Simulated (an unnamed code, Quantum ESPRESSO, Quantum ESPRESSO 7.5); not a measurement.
# Evanescent states of SrZrO3, cubic perovskite type, lattice constant set to 3.994 Å

How good a tunnel barrier is SrZrO3, cubic perovskite type, lattice constant set to 3.994 Å?

Method: plane-wave DFT, LDA, GBRV ultrasoft pseudopotentials (cross-check by the unnamed code with PAW datasets), in Quantum ESPRESSO 7.5.

This is a report of a sequence of runs, with most program output left out.

The structure was built from a prototype and need not be the compound's stable phase.

**1. The structure**

It takes space group Pm-3m (No. 221, cubic). Conventional cell: a = 3.994 Å, b = 3.994 Å, c = 3.994 Å, α = 90.00°, β = 90.00°, γ = 90.00°. Nearest to Sr lie 12 O at 2.82 Å. O has 2 Zr at 2.00 Å and 4 Sr at 2.82 Å nearest. Nearest to Zr lie 6 O at 2.00 Å. Farther neighbours and most contacts between anions are not listed.

Coordinates:

```cif
data_structure
_symmetry_space_group_name_H-M 'P 1'
_symmetry_Int_Tables_number 1
_cell_length_a 3.9940
_cell_length_b 3.9940
_cell_length_c 3.9940
_cell_angle_alpha 90.000
_cell_angle_beta 90.000
_cell_angle_gamma 90.000
_cell_volume 63.71
loop_
_atom_site_label
_atom_site_type_symbol
_atom_site_fract_x
_atom_site_fract_y
_atom_site_fract_z
_atom_site_occupancy
Sr1 Sr 0.00000 0.00000 0.00000 1
O2 O 0.50000 0.50000 0.00000 1
Zr3 Zr 0.50000 0.50000 0.50000 1
O4 O 0.50000 0.00000 0.50000 1
O5 O 0.00000 0.50000 0.50000 1
```

**2. SCF with pw.x**

pwcond needs a cell whose third axis lies along the current and stands perpendicular to the other two.

Contents of scf.in:

```
&control
  prefix = 'scf'
  outdir = './out'
  pseudo_dir = './pseudo'
  calculation = 'scf'
  tprnfor = .true.
/
&system
  ibrav = 0
  nat = 5
  ntyp = 3
  ecutwfc = 40
  ecutrho = 200
  occupations = 'fixed'
  nbnd = 24
/
&electrons
  conv_thr = 1e-09
  mixing_beta = 0.6
  electron_maxstep = 120
/
ATOMIC_SPECIES
  Sr  87.6200  sr_lda_v1.uspp.F.UPF
  O   15.9990  o_lda_v1.2.uspp.F.UPF
  Zr  91.2240  zr_lda_v1.uspp.F.UPF
CELL_PARAMETERS angstrom
  3.99400000000000 0.00000000000000 0.00000000000000
  0.00000000000000 3.99400000000000 0.00000000000000
  0.00000000000000 0.00000000000000 3.99400000000000
ATOMIC_POSITIONS crystal
  Sr  0.000000000000 0.000000000000 0.000000000000
  O   0.500000000000 0.500000000000 0.000000000000
  Zr  0.500000000000 0.500000000000 0.500000000000
  O   0.500000000000 0.000000000000 0.500000000000
  O   0.000000000000 0.500000000000 0.500000000000
K_POINTS automatic
  6 6 6 0 0 0
```

Command:

```
OMP_NUM_THREADS=1 mpirun -n 2 pw.x -nk 2 -in scf.in > scf.out
```

Numbers from this step:

```
free energy                          : -3634.7308 eV
valence top, on the run's zero       : 10.27 eV
conduction bottom, on the run's zero : 13.73 eV
gap by band count                    : 3.461 eV
```

Routines nest. By routine:

```csv
routine,calls
PWSCF,1
electrons,1
c_bands,10
cegterg,100
h_psi,449
vloc_psi,449
fftw,16088
init_run,1
sum_band,10
hinit0,1
newd,11
wfcinit,1
calbec,589
h_psi:calbec,449
```

The run needed 10 iterations to bring the estimated error under 1e-09 Ry.

**3. Complex band structure**

ikind = 0 solves one period of the crystal for all kz, real and complex, at each energy and k across. ewind and epsproj trim the two-dimensional plane-wave basis; nz1 sets the subslabs.

Contents of cbs.in:

```
&inputcond
  outdir = './out'
  prefixl = 'scf'
  band_file = 'cbs'
  ikind = 0
  ewind = 4.0
  epsproj = 1e-05
  nz1 = 7
  energy0 = 4.93
  denergy = -0.17
/
4
  0.00000000 0.00000000 1.00000000
  0.50000000 0.00000000 1.00000000
  0.50000000 0.50000000 1.00000000
  0.25000000 0.00000000 1.00000000
42
```

Command:

```
OMP_NUM_THREADS=1 mpirun -n 2 pwcond.x -in cbs.in > cbs.out
```

Numbers from this step:

- peak of the smallest κ at the zone centre: 0.285 Å⁻¹
- energy of the peak at the zone centre: 2.21 eV
- peak of the smallest κ at (1/2, 0): 0.321 Å⁻¹
- peak of the smallest κ at (1/4, 0): 0.305 Å⁻¹

K across = (0, 0) in the cell's reciprocal vectors; values within 0.0025 1/Å of each other count once, columns are sorted by size at each energy, a dash where no further value was kept. Im kz of the slowest decaying states against energy, zero at the highest filled level of the SCF mesh:

```csv
energy (eV),decay 1 (Å⁻¹),decay 2 (Å⁻¹),decay 3 (Å⁻¹)
-2.04,0.122,0.135,0.93
-1.87,0.92,1.38,1.68
-1.53,0.213,0.333,0.9
-1.36,0.272,0.424,0.89
-1.02,0.175,0.206,0.35
-0.85,0.238,0.275,0.378
-0.68,0.284,0.322,0.401
-0.34,0.373,0.385,0.435
-0.17,0.215,0.407,0.449
0.00,0.064,0.193,0.424
0.17,0.115,0.281,0.438
0.34,0.147,0.309,0.45
0.68,0.193,0.33,0.466
0.85,0.21,0.334,0.471
1.02,0.225,0.335,0.475
1.36,0.25,0.33,0.478
1.53,0.26,0.325,0.478
1.87,0.277,0.309,0.473
2.04,0.284,0.298,0.469
2.21,0.285,0.29,0.464
2.55,0.252,0.3,0.451
2.72,0.232,0.304,0.442
3.06,0.176,0.308,0.421
3.23,0.135,0.309,0.346
3.57,0.306,0.378,0.41
3.74,0.302,0.36,0.396
3.91,0.295,0.34,0.38
4.25,0.253,0.271,0.289
4.42,0.251,0.257,0.292
4.76,0.165,0.177,0.207
4.93,0.074,0.08,0.162
```

K across = (0, 0) in the cell's reciprocal vectors. The Re kz of states that move upwards by energy, zero at the highest filled level of the SCF mesh:

```csv
energy (eV),channel 1 (Å⁻¹),channel 2 (Å⁻¹),channel 3 (Å⁻¹),channel 4 (Å⁻¹),channel 5 = channel 6 (Å⁻¹),channel 7 (Å⁻¹)
-2.04,-0.481,-0.408,-0.408,-0.235,-,-
-1.53,-0.348,-0.331,-0.292,-0.292,-,-
-1.02,-0.257,-,-,-,-,-
-0.51,-0.164,-,-,-,-,-
0.00,-,-,-,-,-,-
0.51,-,-,-,-,-,-
1.02,-,-,-,-,-,-
1.36,-,-,-,-,-,-
1.87,-,-,-,-,-,-
2.38,-,-,-,-,-,-
2.89,-,-,-,-,-,-
3.40,-,-,-,-,-,-
3.91,0.201,0.201,0.577,-,-,-
4.42,0.307,0.307,-,-,-,-
4.93,0.397,0.397,-,-,-,-
```

K across = (1/2, 0) in the cell's reciprocal vectors; values within 0.0025 1/Å of each other count once, columns are sorted by size at each energy, a dash where no further value was kept. The Im kz of the slowest decaying states by energy, zero at the highest filled level of the SCF mesh:

```csv
energy (eV),decay 1 (Å⁻¹),decay 2 (Å⁻¹),decay 3 (Å⁻¹)
-2.04,0.046,0.241,0.339
-1.87,0.195,0.21,0.407
-1.70,0.194,0.276,0.456
-1.53,0.071,0.184,0.333
-1.36,0.26,0.381,0.439
-1.02,0.412,0.476,0.572
-0.85,0.461,0.552,0.591
-0.68,0.502,0.607,0.725
-0.51,0.537,0.62,0.673
-0.34,0.567,0.632,0.796
-0.17,0.024,0.594,0.642
0.00,0.103,0.169,0.25
0.17,0.141,0.306,0.642
0.34,0.169,0.338,0.432
0.68,0.211,0.366,0.572
0.85,0.227,0.373,0.582
1.02,0.242,0.377,0.589
1.19,0.255,0.378,0.595
1.36,0.266,0.377,0.599
1.53,0.277,0.374,0.602
1.70,0.286,0.37,0.603
1.87,0.294,0.364,0.603
2.04,0.302,0.356,0.602
2.21,0.309,0.347,0.601
2.55,0.321,0.324,0.594
2.72,0.31,0.326,0.59
2.89,0.294,0.33,0.585
3.06,0.275,0.334,0.579
3.23,0.253,0.338,0.572
3.40,0.228,0.341,0.564
3.57,0.197,0.343,0.556
3.74,0.158,0.345,0.546
3.91,0.101,0.347,0.536
4.25,0.349,0.512,0.605
4.42,0.35,0.498,0.595
4.59,0.35,0.483,0.585
4.76,0.35,0.466,0.574
4.93,0.349,0.448,0.563
```

K across = (1/2, 1/2) in the cell's reciprocal vectors; values within 0.0025 1/Å of each other count once, columns are sorted by size at each energy, a dash where no further value was kept. Im kz of the slowest decaying states against energy, zero at the highest filled level of the SCF mesh:

```csv
energy (eV),decay 1 (Å⁻¹),decay 2 (Å⁻¹),decay 3 (Å⁻¹)
-2.04,0.173,0.552,0.983
-1.87,0.152,0.568,0.993
-1.70,0.112,0.583,1.00
-1.53,0.596,1.01,1.17
-1.36,0.609,1.01,1.12
-1.02,0.63,1.02,1.03
-0.85,0.64,0.972,1.02
-0.68,0.649,0.903,1.02
-0.51,0.657,0.816,1.02
-0.34,0.045,0.664,0.697
-0.17,0.109,0.489,0.671
0.00,0.013,0.145,0.677
0.17,0.172,0.184,0.535
0.34,0.195,0.256,0.684
0.68,0.231,0.35,0.696
0.85,0.246,0.385,0.699
1.02,0.259,0.414,0.702
1.19,0.271,0.439,0.705
1.36,0.282,0.461,0.707
1.53,0.291,0.48,0.708
1.70,0.3,0.496,0.709
1.87,0.308,0.51,0.71
2.04,0.316,0.522,0.71
2.21,0.322,0.532,0.71
2.55,0.334,0.545,0.709
2.72,0.339,0.55,0.707
2.89,0.343,0.552,0.705
3.06,0.347,0.553,0.703
3.23,0.351,0.552,0.7
3.40,0.354,0.55,0.697
3.57,0.357,0.547,0.693
3.74,0.359,0.542,0.689
3.91,0.361,0.536,0.684
4.25,0.364,0.518,0.673
4.42,0.365,0.507,0.667
4.59,0.365,0.495,0.66
4.76,0.365,0.48,0.653
4.93,0.365,0.464,0.638
```

K across = (1/4, 0) in the cell's reciprocal vectors; values within 0.0025 1/Å of each other count once, columns are sorted by size at each energy, a dash where no further value was kept. Table of Im kz of the slowest decaying states by energy, zero at the highest filled level of the SCF mesh:

```csv
energy (eV),decay 1 (Å⁻¹),decay 2 (Å⁻¹),decay 3 (Å⁻¹)
-2.04,0.374,0.506,1.00
-1.87,0.056,0.115,0.262
-1.53,0.063,0.2,0.245
-1.36,0.27,0.486,0.599
-1.02,0.032,0.368,0.443
-0.85,0.414,0.485,0.496
-0.68,0.381,0.472,0.518
-0.34,0.375,0.565,0.598
-0.17,0.413,0.583,0.624
0.00,0.094,0.235,0.439
0.17,0.135,0.296,0.457
0.34,0.164,0.324,0.47
0.68,0.207,0.35,0.486
0.85,0.223,0.355,0.491
1.02,0.238,0.357,0.495
1.36,0.262,0.355,0.497
1.53,0.273,0.35,0.496
1.87,0.291,0.337,0.491
2.04,0.298,0.328,0.487
2.21,0.305,0.316,0.482
2.55,0.288,0.317,0.468
2.72,0.271,0.322,0.459
3.06,0.226,0.33,0.438
3.23,0.197,0.333,0.426
3.57,0.109,0.338,0.396
3.74,0.34,0.378,0.571
3.91,0.342,0.357,0.549
4.25,0.307,0.343,0.5
4.42,0.275,0.343,0.473
4.76,0.178,0.323,0.341
4.93,0.107,0.338,0.38
```

Routines nest. By routine:

```csv
routine,calls
PWCOND,1
scatter_forw,168
compbs,168
compbs_2,168
local,4
init,1
poten,1
```

**4. Complex band structure, with ewind = 6.0 and epsproj = 1e-07**

How much does a setting matter? One run is repeated with a change.

cbs.w.in is the input of step 3 with these lines changed:

```diff
@@ -3,6 +3,6 @@
   prefixl = 'scf'
-  band_file = 'cbs'
+  band_file = 'cbs.w'
   ikind = 0
-  ewind = 4.0
-  epsproj = 1e-05
+  ewind = 6.0
+  epsproj = 1e-07
   nz1 = 7
```

Command:

```
OMP_NUM_THREADS=1 mpirun -n 2 pwcond.x -in cbs.w.in > cbs.w.out
```

Beside the run it was changed from:

```csv
quantity,this run,unchanged run,difference
peak of the smallest κ at the zone centre (Å⁻¹),0.285,0.285,0
"peak of the smallest κ at (1/2, 0) (Å⁻¹)",0.321,0.321,0
```

The physical values in this table stay within 0.05 %.

**5. The same in the unnamed code**

A second code with its own PAW datasets, on the same atoms.

Level of this step: plane-wave DFT, LDA, unnamed-code PAW (unnamed code).

Contents of input.yaml:

```yaml
crystal:
  lattice:
    - [3.994, 0.0, 0.0]
    - [0.0, 3.994, 0.0]
    - [0.0, 0.0, 3.994]
  atoms:
    - { symbol: Sr, position: [0.0, 0.0, 0.0] }
    - { symbol: O, position: [0.5, 0.5, 0.0] }
    - { symbol: Zr, position: [0.5, 0.5, 0.5] }
    - { symbol: O, position: [0.5, 0.0, 0.5] }
    - { symbol: O, position: [0.0, 0.5, 0.5] }
kpoints:
  mp_grid: { grid: [6, 6, 6] }
hamiltonian:
  xc: lda
scf:
  occupations: { method: fixed }
  convergence: { dr2_threshold: 1.0e-09 }
output:
  transmission:
    leads: [[0, 0]]
    kpoints: [[0, 0], [0.5, 0], [0.5, 0.5], [0.25, 0]]
    e_range: [-2.04, 4.93]
    de: 0.17
```

Command:

```
dft run input.yaml --threads 2 --pin off --max-ram 4096MiB --backend cpu --events-out ev --progress --plain --runs-dir out
```

Elapsed: 23 s, on 2 threads; peak memory 0.48 GiB; 30 s of CPU time.

Numbers from this step:

| Property | Result |
| --- | --- |
| free energy | -9196.5801 eV |
| gap by band count | 3.458 eV |
| symmetry operations | 48 |
| slowest decay at the grid energy nearest mid-gap | 0.2681 Å⁻¹ |
| peak of the smallest κ at the zone centre | 0.2854 Å⁻¹ |
| peak of the smallest κ at (1/2, 0) | 0.3201 Å⁻¹ |
| peak of the smallest κ at (1/4, 0) | 0.3043 Å⁻¹ |
| valence top, on the run's zero | 10.15 eV |

K across = (0, 0) in the cell's reciprocal vectors; values within 0.0025 1/Å of each other count once, columns are sorted by size at each energy, a dash where no further value was kept. The Im kz of the slowest decaying states by energy, zero at the highest filled level of the SCF mesh:

```csv
energy (eV),decay 1 (Å⁻¹),decay 2 (Å⁻¹),decay 3 (Å⁻¹)
-2.04,0.109,0.139,0.930
-1.70,0.112,0.181,0.910
-1.36,0.271,0.426,0.890
-1.02,0.178,0.205,0.349
-0.68,0.285,0.322,0.400
-0.34,0.377,0.385,0.435
0.00,0.0610,0.202,0.424
0.34,0.146,0.309,0.450
0.68,0.192,0.331,0.466
1.02,0.224,0.335,0.475
1.36,0.249,0.330,0.478
1.53,0.259,0.325,0.478
1.87,0.276,0.309,0.474
2.21,0.285,0.290,0.465
2.55,0.253,0.299,0.451
2.89,0.207,0.306,0.433
3.23,0.135,0.308,0.344
3.57,0.306,0.378,0.410
3.91,0.294,0.340,0.379
4.25,0.255,0.270,0.289
4.59,0.217,0.223,0.250
4.93,0.0731,0.0795,0.161
```

K across = (0, 0) in the cell's reciprocal vectors. Table of Re kz of states that move upwards by energy, zero at the highest filled level of the SCF mesh:

```csv
energy (eV),channel 1 (Å⁻¹),channel 2 (Å⁻¹),channel 3 (Å⁻¹),channel 4 (Å⁻¹),channel 5 = channel 6 (Å⁻¹),channel 7 (Å⁻¹)
-2.04,-0.482,-0.409,-0.409,-0.238,-,-
-1.70,-0.442,-0.388,-0.388,-0.385,-,-
-1.53,-0.349,-0.332,-0.289,-0.289,-,-
-1.19,-0.287,-,-,-,-,-
-0.85,-0.229,-,-,-,-,-
-0.68,-0.199,-,-,-,-,-
-0.34,-0.128,-,-,-,-,-
-0.17,-0.696,-0.696,-0.0772,-,-,-
0.00,-,-,-,-,-,-
0.17,-,-,-,-,-,-
0.51,-,-,-,-,-,-
0.68,-,-,-,-,-,-
1.02,-,-,-,-,-,-
1.36,-,-,-,-,-,-
1.53,-,-,-,-,-,-
1.87,-,-,-,-,-,-
2.21,-,-,-,-,-,-
2.38,-,-,-,-,-,-
2.72,-,-,-,-,-,-
3.06,-,-,-,-,-,-
3.23,-,-,-,-,-,-
3.57,0.0977,0.0977,0.255,-,-,-
3.74,0.157,0.157,0.424,-,-,-
4.08,0.240,0.240,-,-,-,-
4.42,0.308,0.308,-,-,-,-
4.59,0.338,0.338,-,-,-,-
4.93,0.398,0.398,-,-,-,-
```

K across = (1/2, 0) in the cell's reciprocal vectors; values within 0.0025 1/Å of each other count once, columns are sorted by size at each energy, a dash where no further value was kept. Im kz of the slowest decaying states against energy, zero at the highest filled level of the SCF mesh:

```csv
energy (eV),decay 1 (Å⁻¹),decay 2 (Å⁻¹),decay 3 (Å⁻¹)
-2.04,0.0446,0.248,0.344
-1.70,0.195,0.275,0.459
-1.36,0.265,0.381,0.438
-1.02,0.414,0.477,0.574
-0.68,0.504,0.608,0.724
-0.34,0.569,0.633,0.795
0.00,0.100,0.170,0.255
0.34,0.168,0.339,0.433
0.68,0.210,0.367,0.572
1.02,0.241,0.377,0.590
1.36,0.266,0.377,0.599
1.53,0.276,0.374,0.602
1.87,0.294,0.364,0.603
2.21,0.308,0.347,0.601
2.55,0.320,0.324,0.595
2.89,0.294,0.330,0.585
3.23,0.253,0.337,0.572
3.57,0.197,0.343,0.556
3.91,0.100,0.347,0.536
4.25,0.349,0.512,0.606
4.59,0.349,0.483,0.586
4.93,0.348,0.447,0.564
```

K across = (1/2, 1/2) in the cell's reciprocal vectors; values within 0.0025 1/Å of each other count once, columns are sorted by size at each energy, a dash where no further value was kept. Table of Im kz of the slowest decaying states by energy, zero at the highest filled level of the SCF mesh:

```csv
energy (eV),decay 1 (Å⁻¹),decay 2 (Å⁻¹),decay 3 (Å⁻¹)
-2.04,0.173,0.553,0.982
-1.87,0.153,0.569,0.993
-1.53,0.597,1.01,1.16
-1.36,0.610,1.01,1.12
-1.02,0.631,1.02,1.02
-0.85,0.641,0.965,1.02
-0.68,0.650,0.894,1.02
-0.34,0.0387,0.665,0.679
-0.17,0.106,0.447,0.672
0.00,0.0215,0.0799,0.143
0.17,0.171,0.185,0.563
0.34,0.194,0.257,0.688
0.68,0.230,0.351,0.697
0.85,0.245,0.385,0.700
1.02,0.258,0.415,0.703
1.36,0.281,0.462,0.708
1.53,0.291,0.480,0.709
1.87,0.308,0.511,0.711
2.04,0.315,0.522,0.712
2.21,0.322,0.532,0.711
2.55,0.333,0.546,0.710
2.72,0.338,0.550,0.708
3.06,0.347,0.553,0.704
3.23,0.350,0.553,0.701
3.57,0.356,0.547,0.694
3.74,0.359,0.542,0.690
3.91,0.361,0.535,0.685
4.25,0.363,0.518,0.674
4.42,0.364,0.507,0.668
4.76,0.364,0.480,0.654
4.93,0.364,0.464,0.637
```

K across = (1/4, 0) in the cell's reciprocal vectors; values within 0.0025 1/Å of each other count once, columns are sorted by size at each energy, a dash where no further value was kept. Im kz of the slowest decaying states against energy, zero at the highest filled level of the SCF mesh:

```csv
energy (eV),decay 1 (Å⁻¹),decay 2 (Å⁻¹),decay 3 (Å⁻¹)
-2.04,0.381,0.503,1.01
-1.70,0.0161,0.0446,0.369
-1.36,0.272,0.488,0.602
-1.02,0.0317,0.369,0.444
-0.68,0.381,0.474,0.518
-0.34,0.375,0.454,0.566
0.00,0.0912,0.238,0.439
0.34,0.163,0.325,0.470
0.68,0.206,0.350,0.486
1.02,0.237,0.358,0.495
1.36,0.262,0.355,0.497
1.53,0.272,0.351,0.496
1.87,0.290,0.337,0.491
2.21,0.304,0.316,0.482
2.55,0.288,0.316,0.468
2.89,0.250,0.325,0.449
3.23,0.197,0.333,0.426
3.57,0.109,0.338,0.396
3.91,0.341,0.357,0.548
4.25,0.307,0.343,0.499
4.59,0.235,0.342,0.443
4.93,0.113,0.338,0.379
```

**6. A check by hand**

T falls as exp(−2κd). With κ = 0.270 1/Å, 10 Å of barrier pass exp(−2 × 0.270 × 10) = 0.0045 of that channel, interfaces aside.

**7. What came out**

| Item | Value |
| --- | --- |
| gap on the SCF mesh | 3.46 eV |
| smallest κ at mid-gap among the four k points, at the zone centre | 0.270 Å⁻¹ |
| peak of the smallest κ in the stop band at the zone centre | 0.285 Å⁻¹ |
| peak of the smallest κ in the stop band at (1/2, 0) | 0.321 Å⁻¹ |
| peak of the smallest κ in the stop band at (1/4, 0) | 0.305 Å⁻¹ |
| energy of the peak at the zone centre, over the highest filled level | 2.21 eV |
| peak at the zone centre by the unnamed code | 0.285 Å⁻¹ |

With a gap of 3.46 eV on the mesh, the smallest κ at mid-gap among the four k points, at the zone centre is 0.270 Å⁻¹ (LDA, GBRV ultrasoft). For a barrier with the Fermi level at mid-gap the slowest state found, at the zone centre, loses a factor of ten in probability every 4.3 Å or so. Stop bands away from the zone centre are mostly wider than the gap, so their peaks can lie above the conduction bottom. At the zone centre pwcond's peak is 0.285 and the unnamed code's 0.285 1/Å, 0 % apart. A semilocal gap is too small, often by a third to a half and by more in narrow-gap crystals, so real barriers decay faster. Spin-orbit coupling is left out; depending on the atoms that carry the levels of interest, it can split and shift them by tens to hundreds of meV.

[Logs are printed without paths, hosts, clocks, repeated set-up lines and the standing remarks that a program may print on its own settings, such as how far it seeks lower states.]

[Hosts, paths, dates, database ids (printed as entryN), source tags and the programs' standing remarks are cut or masked in the printed files.]

[Maps of the electrostatic potential energy from the unnamed code leave out the sawtooth potential of an applied field or a dipole correction, so their vacuum need not be flat; planar profiles and work functions include it.]
